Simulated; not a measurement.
Records of electronic-structure calculations.

## The blue phosphorene bilayer (AB) under a gate

The cell holds 4 atoms: 4 P. Cell: a = 3.257 Å, b = 3.257 Å, c = 41.525 Å, α = 90.0°, β = 90.0°, γ = 120.0°. Regions: layer 1: blue phosphorene, 2 atoms (2 P); layer 2: blue phosphorene, 2 atoms (2 P). Vacuum lies along c.

```
method                                      : plane-wave DFT, PBE-D3(BJ), built-in PAW (and 1 further level or step)
program                                     : unnamed code
settings of one run                         : cutoff 420 eV, 90×90×1 k-mesh, Fermi-Dirac occupations, smearing width 0.02585 eV, 2 layers, stack blue phosphorene bilayer (AB), gates one, above, added electrons 0, PAW set soft 2, distance from the layer to a gate 5 Å
cost                                        : 15 runs, 45 min in all on 4 threads of Arm Neoverse V1, shared host (the runs of this entry)
notes                                       : The program’s warnings: xc potential rough in thin density.
gap with uncharged gates                    : 1.15 eV
gate voltage at 10×10¹³ holes per cm²       : -7.62 V
gate voltage at 10×10¹³ electrons per cm²   : +7.36 V
total capacitance near 8×10¹³ holes per cm² : 2.27 µF/cm²
```

Putting 10×10¹³ holes per cm² on the layer takes -7.62 V on the gate; how far the Fermi level moves against the bands is taken for single layers without spin and with an even electron count alone. Between the first holes and the first electrons the voltage runs over 2.49 V: the drop across the plates for that charge, plus the way of the Fermi level through the region of the 1.15 eV gap. The zero of the voltage lies where the smearing puts the uncharged Fermi level.

[Logs are printed without paths, hosts, clocks, repeated set-up lines and the standing remarks that a program may print on its own settings, such as how far it seeks lower states.]

[Hosts, paths, dates, database ids (printed as entryN), source tags and the programs' standing remarks are cut or masked in the printed files.]

[Maps of the electrostatic potential energy from the program leave out the sawtooth potential of an applied field or a dipole correction, so their vacuum need not be flat; planar profiles and work functions include it.]
